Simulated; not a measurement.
# Interface layers in NbN/MoS2/NbN, part 6 of 7

The clean NbN/MoS2/NbN junction against two with a changed interface. Both electrodes are NbN rock salt(111); the barrier is MoS2 2H layers (two layers in the relaxed core). In the first transport cell, after relaxation, the nearest pair of electrode and barrier is N–S at 3.30 Å, at a slant, too long for a bond, at the lower face and N–S at 3.30 Å, at a slant, too long for a bond, at the upper one. A gap without bonds adds to the barrier. Added layers are forced onto the same net, whatever their own spacing. All share a net of side 3.125 Å, which strains the lower electrode by +0.0 % and the barrier by -1.4 %, against typed lattice constants near PBE's. The first steps treat the bulk electrodes alone.

PBE+D3(BJ) DFT, plane waves, PAW files (the session's first sound run).

So far, transmission at the Fermi level (a spin, zone mean): step 4 (T(E) of the junction, inserted clean, atomic planes in the barrier 6) 4.8e-4; step 5 (conductance, inserted clean, atomic planes in the barrier 6) 0.00599.

### Step 8. Conductance, inserted 1 monolayer of Mn at the left face, gap between the electrodes 14.72 Å

Level of this step: PBE DFT, plane waves, PAW files; ballistic transmission by layer matching between semi-infinite leads.

The conductance of the changed junction, on the mesh and energies of the first conductance run.

The input, input.yaml:

```yaml
crystal:
  lattice:
    - [3.125, 0.0, 0.0]
    - [-1.5625, 2.7063293868, 0.0]
    - [0.0, 0.0, 63.4378132463]
  atoms:
    - { symbol: "N", position: [0.66666667, 0.33333333, 0.1103442827] }
    - { symbol: Nb, position: [0.0, 0.0, 0.1301060148] }
    - { symbol: "N", position: [0.33333333, 0.66666667, 0.1498677468] }
    - { symbol: Nb, position: [0.66666667, 0.33333333, 0.1696294789] }
    - { symbol: "N", position: [0.0, 0.0, 0.189391211] }
    - { symbol: Nb, position: [0.33333333, 0.66666667, 0.209152943] }
    - { symbol: "N", position: [0.66666667, 0.33333333, 0.2289146751] }
    - { symbol: Nb, position: [0.0, 0.0, 0.2486764072] }
    - { symbol: "N", position: [0.33333333, 0.66666667, 0.2684381392] }
    - { symbol: Nb, position: [0.66666667, 0.33333333, 0.2881998713] }
    - { symbol: "N", position: [0.0, 0.0, 0.3079616034] }
    - { symbol: Nb, position: [0.33333333, 0.66666667, 0.3277233354] }
    - { symbol: "N", position: [0.66666667, 0.33333333, 0.3474850675] }
    - { symbol: Nb, position: [0.0, 0.0, 0.3672467996] }
    - { symbol: "N", position: [0.33333333, 0.66666667, 0.3861177113] }
    - { symbol: Mn, position: [0.66666667, 0.33333333, 0.4049907688], spin: 3.5 }
    - { symbol: S, position: [0.0, 0.0, 0.4294179597] }
    - { symbol: Mo, position: [0.66666667, 0.33333333, 0.4553637473] }
    - { symbol: S, position: [0.0, 0.0, 0.480146821] }
    - { symbol: S, position: [0.66666667, 0.33333333, 0.5254457195] }
    - { symbol: Mo, position: [0.0, 0.0, 0.5502261952] }
    - { symbol: S, position: [0.66666667, 0.33333333, 0.5750492879] }
    - { symbol: "N", position: [0.0, 0.0, 0.6181878142] }
    - { symbol: Nb, position: [0.33333333, 0.66666667, 0.6327532004] }
    - { symbol: "N", position: [0.66666667, 0.33333333, 0.6525149325] }
    - { symbol: Nb, position: [0.0, 0.0, 0.6722766646] }
    - { symbol: "N", position: [0.33333333, 0.66666667, 0.6920383966] }
    - { symbol: Nb, position: [0.66666667, 0.33333333, 0.7118001287] }
    - { symbol: "N", position: [0.0, 0.0, 0.7315618608] }
    - { symbol: Nb, position: [0.33333333, 0.66666667, 0.7513235928] }
    - { symbol: "N", position: [0.66666667, 0.33333333, 0.7710853249] }
    - { symbol: Nb, position: [0.0, 0.0, 0.790847057] }
    - { symbol: "N", position: [0.33333333, 0.66666667, 0.810608789] }
    - { symbol: Nb, position: [0.66666667, 0.33333333, 0.8303705211] }
    - { symbol: "N", position: [0.0, 0.0, 0.8501322532] }
    - { symbol: Nb, position: [0.33333333, 0.66666667, 0.8698939852] }
    - { symbol: "N", position: [0.66666667, 0.33333333, 0.8896557173] }
magnetization:
  spin_polarized: true
kpoints:
  mp_grid: { grid: [12, 12, 1] }
scf:
  occupations: { method: fermi_dirac, width: 0.1 }
  max_iter: 150
hamiltonian:
  xc: pbe
output:
  transmission:
    kmesh: [30, 30]
    e_range: [-0.26, 0.27]
    de: 0.0375
    leads: [[6, 8], [29, 31]]
```

On the command line:

```console
$ dft run input.yaml --threads 8 --pin off --max-ram 24576MiB --backend cpu --events-out ev --progress --plain --runs-dir out
```

Numbers of over 12 decimals in the logs are rounded to 6 here.

The program printed:

```text
[...]
Crystal: 37 atoms, lattice volume = 536.511 Å³
Basis set: ecut = 420 eV, 10401 PW (Γ)
Bands: 204, of which v1, the nominal top of the filled ones, is band 165 counted from 1 (164 counted from 0)
Symmetry: 6 space group operations
[...]
k-points: 19 of 144 (time reversal used)
[...]
Starting moments: Σ|m| = 3.5 μB on 1 of 37 sites
[...]
SCF iter   1: F=—  HF=-87381.875321 eV  |F-HF|=—  |Δ(HF+E_count)|=         —  Δρ=8.89e-2 (↑8.89e-2 ↓8.89e-2)  dr2=3.33e2  dr2_m=1.72e-1  M=3.793 μB ∫|m|=3.966 μB  β_m=0.30  ethr=3.10e-3  ⟨swp⟩=8.6  Hψ=38316  notcnv=0  defer=2
[...]
SCF iter  16: F=-87324.398730 eV  HF=-87324.398730 eV  |F-HF|=3.01e-8  |Δ(HF+E_count)|=  4.51e-10  Δρ=9.28e-7 (↑7.32e-7 ↓9.28e-7)  dr2=3.38e-8  dr2_m=2.79e-9  M=3.243 μB ∫|m|=3.598 μB  ethr=3.04e-11  ⟨swp⟩=9.2  Hψ=29835  notcnv=0
SCF 1 converged in 16 iterations: F = -87324.398730 eV  dr2 = 3.38e-8
[...]
transmission: 1060 of 10556 steps passed
transmission: 2112 of 10556 steps passed
[...]
transmission: 10556 of 10556 steps passed
SCF converged after 16 iterations
Magnetization: 3.2431 μB (166.1216 up, 162.8784 down)
Absolute magnetization: 3.6060 μB (∫|ρ↑−ρ↓|, with the PAW one-centre terms)
[...]
Per-site moments (μB) at R_I (Å): [(-0.00165433, 0.906264), (0.00169426, 0.906264), (0.00112946, 0.906264), (0.00380752, 0.906264), (0.000958685, 0.906264), (0.000343119, 0.906264), (-1.9831273542865724e-5, 0.906264), (-0.00066788, 0.906264), (0.00214674, 0.906264), (0.013521, 0.906264), (0.00353764, 0.906264), (-0.00530776, 0.906264), (-0.00671074, 0.906264), (-0.012256, 0.893167), (0.070259, 0.893167), (2.906535, 0 [...]
Free energy (F): -87324.398730 eV
[...]
Internal energy: -87323.892439 eV  (E = F + TS)
E sigma→0 (E₀):  -87324.145585 eV
Entropy (-TS):   -0.506291 eV (-13.684 meV/atom)
Fermi energy:    12.702763 eV
[...]
--- Band table (eV; the first three rows and the last of 38) ---
  k-point 0 ↑: bands = [... 161 lower, 11.4065, 11.4065, 11.4752, 11.6630, 11.7677, 11.8478, 11.8478, 11.9155, ... 35 higher]
  k-point 1 ↑: bands = [... 161 lower, 11.6330, 11.6624, 11.7088, 11.8090, 11.9008, 11.9609, 12.0239, 12.0664, ... 35 higher]
  k-point 2 ↑: bands = [... 161 lower, 11.8177, 11.8456, 11.9912, 12.0104, 12.0487, 12.0646, 12.4290, 12.4990, ... 35 higher]
  k-point 18 ↓: bands = [... 161 lower, 12.6850, 12.7166, 12.8315, 13.0875, 13.1214, 13.1344, 13.2721, 13.2827, ... 35 higher]
--- Transmission ---
  basis      : 73 plane waves across, 58 finite elements along
  points     : 91, standing for a mesh of 30 x 30
[...]
filled         : 17.4 meV under the level at which it is neutral
    channels       : 1.842222e0 up, 1.842222e0 down
[...]
slowest decay  : 0.0054 /Å at (0.2667, 0.1667)
[...]
filled         : 18.8 meV under the level at which it is neutral
    channels       : 1.842222e0 up, 1.842222e0 down
[...]
slowest decay  : 0.0050 /Å at (0.2667, 0.1667)
  junction   : crystal 0 to crystal 1, 15.66 to 47.55 Å
    transmission   : 4.036536e-4 up, 9.903251e-4 down
[...]
resistance     : 1.4578e0 Ω µm² beyond half of each lead's own
```

Run time: 6.9 min. Hardware: 8 threads of Arm Neoverse V2, shared host; peak memory 5.9 GiB; 43 min of CPU time.

Numbers from this step:

```
transmission at the Fermi level, spin up      : 4.04e-4
transmission at the Fermi level, spin down    : 9.90e-4
ballistic conductance of the lower lead       : 1.68e15 S/m²
junction conductance                          : 6.86e11 S/m²
error estimates by source, in the log's order : 0.9, 69.6, 9, 100.4, 0.9 %
resistance-area product beyond the leads      : 1.458 Ω um²
```

Each spin. Transmission, zone mean against energy, zero at the Fermi level:

| energy (eV) | transmission, up | transmission, down |
| --- | --- | --- |
| -0.260 | 3.9e-4 | 0.00177 |
| -0.223 | 5.1e-4 | 0.00180 |
| -0.185 | 5.2e-4 | 0.00177 |
| -0.147 | 5.2e-4 | 0.00160 |
| -0.110 | 4.9e-4 | 0.00142 |
| -0.072 | 4.5e-4 | 0.00112 |
| -0.035 | 4.0e-4 | 0.00103 |
| 0.003 | 4.0e-4 | 9.9e-4 |
| 0.040 | 4.1e-4 | 0.00113 |
| 0.077 | 5.2e-4 | 9.8e-4 |
| 0.115 | 7.7e-4 | 9.6e-4 |
| 0.152 | 0.00101 | 0.00120 |
| 0.190 | 0.00163 | 0.00134 |
| 0.228 | 0.00266 | 0.00137 |
| 0.265 | 0.00471 | 0.00173 |

Each spin. Table of open channels, zone mean by energy, zero at the Fermi level:

| energy (eV) | lower lead, up | upper lead, up | lower lead, down | upper lead, down |
| --- | --- | --- | --- | --- |
| -0.260 | 1.82 | 1.82 | 1.82 | 1.82 |
| -0.223 | 1.87 | 1.85 | 1.87 | 1.85 |
| -0.185 | 1.88 | 1.87 | 1.87 | 1.87 |
| -0.147 | 1.89 | 1.89 | 1.89 | 1.89 |
| -0.110 | 1.94 | 1.93 | 1.94 | 1.93 |
| -0.072 | 1.83 | 1.83 | 1.83 | 1.83 |
| -0.035 | 1.80 | 1.79 | 1.80 | 1.79 |
| 0.003 | 1.84 | 1.84 | 1.84 | 1.84 |
| 0.040 | 1.85 | 1.84 | 1.85 | 1.84 |
| 0.077 | 1.84 | 1.84 | 1.84 | 1.84 |
| 0.115 | 1.80 | 1.80 | 1.80 | 1.80 |
| 0.152 | 1.88 | 1.88 | 1.87 | 1.88 |
| 0.190 | 1.88 | 1.88 | 1.88 | 1.88 |
| 0.228 | 1.89 | 1.89 | 1.89 | 1.89 |
| 0.265 | 1.96 | 1.96 | 1.96 | 1.96 |

Transmission over k1 and k2. At 0.0025 eV from the Fermi level, spin up; zeros and values more than six decades under the largest are shown at that floor.

log10 of the mean of each cell. Values, 12 rows by 16 columns:
```
-5.6 -5.4 -3.7 -3.1 -3.5 -3.3 -3.2 -4.2 -5.4 -5.9 -5.3 -3.8 -4.1 -3.7 -4.8 -6.0
-3.8 -3.7 -3.4 -3.1 -2.7 -3.2 -2.7 -3.3 -3.6 -3.6 -3.8 -3.8 -4.0 -4.1 -4.1 -3.8
-3.4 -3.1 -2.9 -3.3 -3.3 -3.1 -3.1 -3.3 -3.4 -3.0 -2.8 -3.6 -4.0 -4.0 -4.0 -4.2
-3.3 -4.2 -3.1 -3.0 -3.4 -3.8 -3.9 -3.9 -3.6 -3.1 -2.9 -4.1 -3.6 -3.4 -4.6 -3.8
-4.1 -3.0 -2.7 -2.9 -3.4 -4.4 -5.3 -4.7 -4.9 -4.0 -3.2 -2.8 -2.7 -3.2 -4.5 -6.4
-5.5 -4.2 -3.4 -3.3 -3.5 -4.1 -5.0 -4.0 -3.9 -4.7 -4.2 -3.5 -3.4 -3.4 -4.3 -5.7
-5.6 -5.7 -3.7 -3.2 -3.1 -3.4 -4.2 -4.7 -4.1 -4.4 -5.2 -3.8 -3.3 -3.1 -3.2 -4.2
-4.1 -5.6 -3.8 -3.0 -2.8 -3.1 -3.2 -3.9 -4.7 -5.3 -4.8 -3.8 -3.1 -2.9 -2.9 -3.2
-3.7 -4.2 -3.9 -3.8 -3.7 -3.4 -2.7 -3.3 -3.5 -3.5 -3.4 -3.4 -3.3 -2.8 -3.0 -3.6
-3.6 -4.0 -4.1 -4.0 -3.9 -3.2 -3.0 -3.3 -3.4 -3.0 -2.9 -2.9 -3.1 -3.3 -3.0 -3.2
-4.7 -4.8 -4.1 -4.0 -4.2 -4.7 -4.5 -4.5 -3.8 -3.1 -2.8 -3.4 -2.8 -3.2 -4.1 -4.5
-5.5 -6.0 -3.8 -3.8 -3.9 -3.8 -5.0 -5.6 -5.5 -4.2 -3.4 -3.5 -3.5 -3.3 -4.5 -5.7
```
Columns: k1 (b1) from -0.5 to 0.467; rows upwards: k2 (b2) from -0.5 to 0.467.

Transmission over k1 and k2. At 0.0025 eV from the Fermi level, spin dn; zeros and values more than six decades under the largest are shown at that floor.

log10 of the mean of each cell. Values, 12 rows by 16 columns:
```
-5.9 -5.4 -3.9 -2.8 -3.2 -3.3 -2.9 -4.4 -5.5 -5.7 -4.2 -3.3 -2.7 -2.8 -3.5 -4.6
-3.7 -3.8 -3.8 -2.9 -2.9 -3.4 -2.7 -3.2 -4.0 -3.8 -3.7 -3.2 -2.4 -2.6 -2.5 -3.3
-3.2 -2.8 -2.8 -3.0 -2.8 -2.8 -2.8 -2.8 -2.9 -2.8 -2.8 -3.3 -2.9 -2.5 -2.4 -2.9
-3.2 -4.2 -3.3 -2.8 -2.7 -2.9 -3.2 -3.0 -2.8 -2.8 -3.0 -4.0 -3.4 -3.3 -3.3 -3.4
-4.1 -2.8 -2.8 -2.8 -2.8 -3.4 -3.5 -3.1 -3.3 -3.2 -2.8 -2.8 -2.7 -2.9 -4.6 -4.9
-6.3 -4.4 -3.4 -3.0 -2.7 -3.2 -3.2 -2.5 -2.4 -3.0 -3.3 -2.7 -2.9 -3.4 -4.7 -6.1
-6.0 -5.6 -3.9 -3.0 -2.8 -2.8 -3.4 -3.0 -2.5 -2.8 -3.7 -3.0 -2.8 -3.0 -3.1 -4.4
-3.8 -4.2 -3.7 -2.8 -3.0 -3.0 -2.8 -3.1 -3.5 -3.6 -3.6 -3.0 -2.8 -3.0 -2.9 -3.1
-3.3 -2.8 -2.7 -3.0 -3.1 -3.5 -2.8 -2.8 -2.7 -2.9 -2.9 -2.7 -2.7 -2.9 -3.2 -3.2
-3.3 -2.6 -2.5 -2.6 -2.8 -3.3 -2.8 -3.2 -3.1 -2.9 -2.9 -2.8 -2.9 -3.3 -2.8 -3.0
-4.4 -3.4 -2.5 -2.4 -2.6 -3.7 -4.6 -4.8 -4.2 -2.9 -2.8 -3.7 -2.8 -3.0 -4.5 -4.9
-6.5 -4.7 -3.5 -3.1 -3.1 -3.7 -4.8 -6.8 -5.9 -4.4 -3.2 -3.2 -3.1 -3.3 -4.7 -6.2
```
Columns: k1 (b1) from -0.5 to 0.467; rows upwards: k2 (b2) from -0.5 to 0.467.

G = 6.9e11 S/m² (1/G = 1.46 Ω µm²), 0.22 times the clean junction. The largest error estimate is 100 %, from the leads' potential steps. In the worse lead the potential repeats within 68 meV, which the program flags as too much for a lead, so G carries that doubt.

### Step 9. Relaxation, 15 atoms, spin none, start network

This step: PBE+D3(BJ) DFT, plane waves, PAW files.

System of this step: NbN/1 monolayer of Mg/MoS2/NbN. The cell holds 15 atoms: 4 Nb, 4 N, 1 Mg, 4 S and 2 Mo. Cell: a = 3.125 Å, b = 3.125 Å, c = 39.957 Å, α = 90.0°, β = 90.0°, γ = 120.0°. Vacuum lies along c.

The new interface needs a relaxation of its own, since bond lengths at the faces set the dipole and the overlap. A short slab in vacuum serves: only the barrier and the layers next to it are taken over, and later cells can add or drop layers in the barrier's middle. The dipole correction removes the field that unlike faces would set up across the vacuum. Dispersion is added because the sheets are held by van der Waals forces.

The input, input.yaml:

```yaml
crystal:
  lattice:
    - [3.125, 0.0, 0.0]
    - [-1.5625, 2.7063293868, 0.0]
    - [0.0, 0.0, 39.9570623203]
  atoms:
    - { symbol: Nb, position: [0.33333333, 0.66666667, 0.2002149191] }
    - { symbol: "N", position: [0.66666667, 0.33333333, 0.232150746] }
    - { symbol: Nb, position: [0.0, 0.0, 0.2640865729] }
    - { symbol: "N", position: [0.33333333, 0.66666667, 0.2960223998] }
    - { symbol: Mg, position: [0.66666667, 0.33333333, 0.3261970747] }
    - { symbol: S, position: [0.0, 0.0, 0.3987749829] }
    - { symbol: Mo, position: [0.66666667, 0.33333333, 0.4378168921] }
    - { symbol: S, position: [0.0, 0.0, 0.4768588013] }
    - { symbol: S, position: [0.66666667, 0.33333333, 0.5533158736] }
    - { symbol: Mo, position: [0.0, 0.0, 0.5923577828] }
    - { symbol: S, position: [0.66666667, 0.33333333, 0.631399692] }
    - { symbol: "N", position: [0.0, 0.0, 0.7039776002] }
    - { symbol: Nb, position: [0.33333333, 0.66666667, 0.7359134271] }
    - { symbol: "N", position: [0.66666667, 0.33333333, 0.767849254] }
    - { symbol: Nb, position: [0.0, 0.0, 0.7997850809] }
kpoints:
  mp_grid: { grid: [8, 8, 1] }
scf:
  occupations: { method: fermi_dirac, width: 0.1 }
  max_iter: 150
hamiltonian:
  xc: pbe
  dispersion: d3bj
efield:
  axis: 3
  dipole_correction: true
relax:
  f_tol: 0.04
  max_steps: 60
output:
  forces: true
```

The program printed:

```text
[...]
Crystal: 15 atoms, lattice volume = 337.928 Å³
Basis set: ecut = 420 eV, 6553 PW (Γ), exchange–correlation on 48×48×540 points (8 copies of the dense FFT grid, shifted against one another)
Bands: 82, of which v1, the nominal top of the filled ones, is band 67 counted from 1 (66 counted from 0)
Symmetry: 6 space group operations
[...]
- { symbol: Mo, position: [-5.50022799042521e-17, 1.480297370992099e-17, 0.585612] }
    - { symbol: S, position: [0.666667, 0.333333, 0.625029] }
    - { symbol: N, position: [-5.673801124607314e-17, 1.480297370992112e-17, 0.693564] }
    - { symbol: Nb, position: [0.333333, 0.666667, 0.716702] }
    - { symbol: N, position: [0.666667, 0.333333, 0.751014] }
    - { symbol: Nb, position: [-6.084656980164384e-17, 1.4802973709921157e-17, 0.780689] }
[key lines of the parts left out:]
SCF converged after 9 iterations
Free energy (F): -35204.975356 eV
Fermi energy:    7.245338 eV
Dipole field:    D = -0.002546 V/Å  (p = -0.004755 e·Å, saw-weighted, corrected)
Work function:   Φ+ = 4.7981 eV   Φ− = 4.6964 eV
```

Elapsed: 43 s, on 8 threads; peak memory 1.4 GiB.

The steps of the relaxation:

| step | energy less that of the first step (eV) | largest force component (eV/Å) |
| --- | --- | --- |
| 1 | 0.0000 | 4.1906 |
| 2 | -1.0658 | 1.3644 |
| 3 | -1.2731 | 0.8765 |
| 4 | -1.4971 | 0.6893 |
| 5 | -1.6538 | 0.2630 |
| 6 | -1.6901 | 0.3763 |
| 7 | -1.7407 | 0.1201 |
| 8 | -1.7589 | 0.0650 |
| 9 | -1.7447 | 0.1960 |
| 10 | -1.7642 | 0.0467 |
| 11 | -1.7652 | 0.0146 |

Relaxation step 9 was tried and not accepted.

Forces are held to the 6 operations that the run works with; a distortion that breaks them can't arise in this run.

The atoms that moved most (Å):

| atom | dx | dy | dz | length |
| --- | --- | --- | --- | --- |
| Nb1 | 0.000 | 0.000 | 1.000 | 1.000 |
| N4 | 0.000 | 0.000 | 0.778 | 0.778 |
| Nb13 | 0.000 | 0.000 | -0.768 | 0.768 |
| Nb15 | 0.000 | 0.000 | -0.763 | 0.763 |
| N2 | 0.000 | 0.000 | 0.747 | 0.747 |
| Nb3 | 0.000 | 0.000 | 0.736 | 0.736 |
| Mg5 | 0.000 | 0.000 | 0.719 | 0.719 |
| N14 | 0.000 | 0.000 | -0.673 | 0.673 |

The largest force component on a free atom ends at 0.015 eV/Å. At one or more of this run's solves the program warned of density in the dipole ramp over its bound, where dipole, forces and levels can be off.

[end of part 6 of 7]

[Logs are printed without paths, hosts, clocks, repeated set-up lines and the standing remarks that a program may print on its own settings, such as how far it seeks lower states.]

[Hosts, paths, dates, database ids (printed as entryN), source tags and the programs' standing remarks are cut or masked in the printed files.]
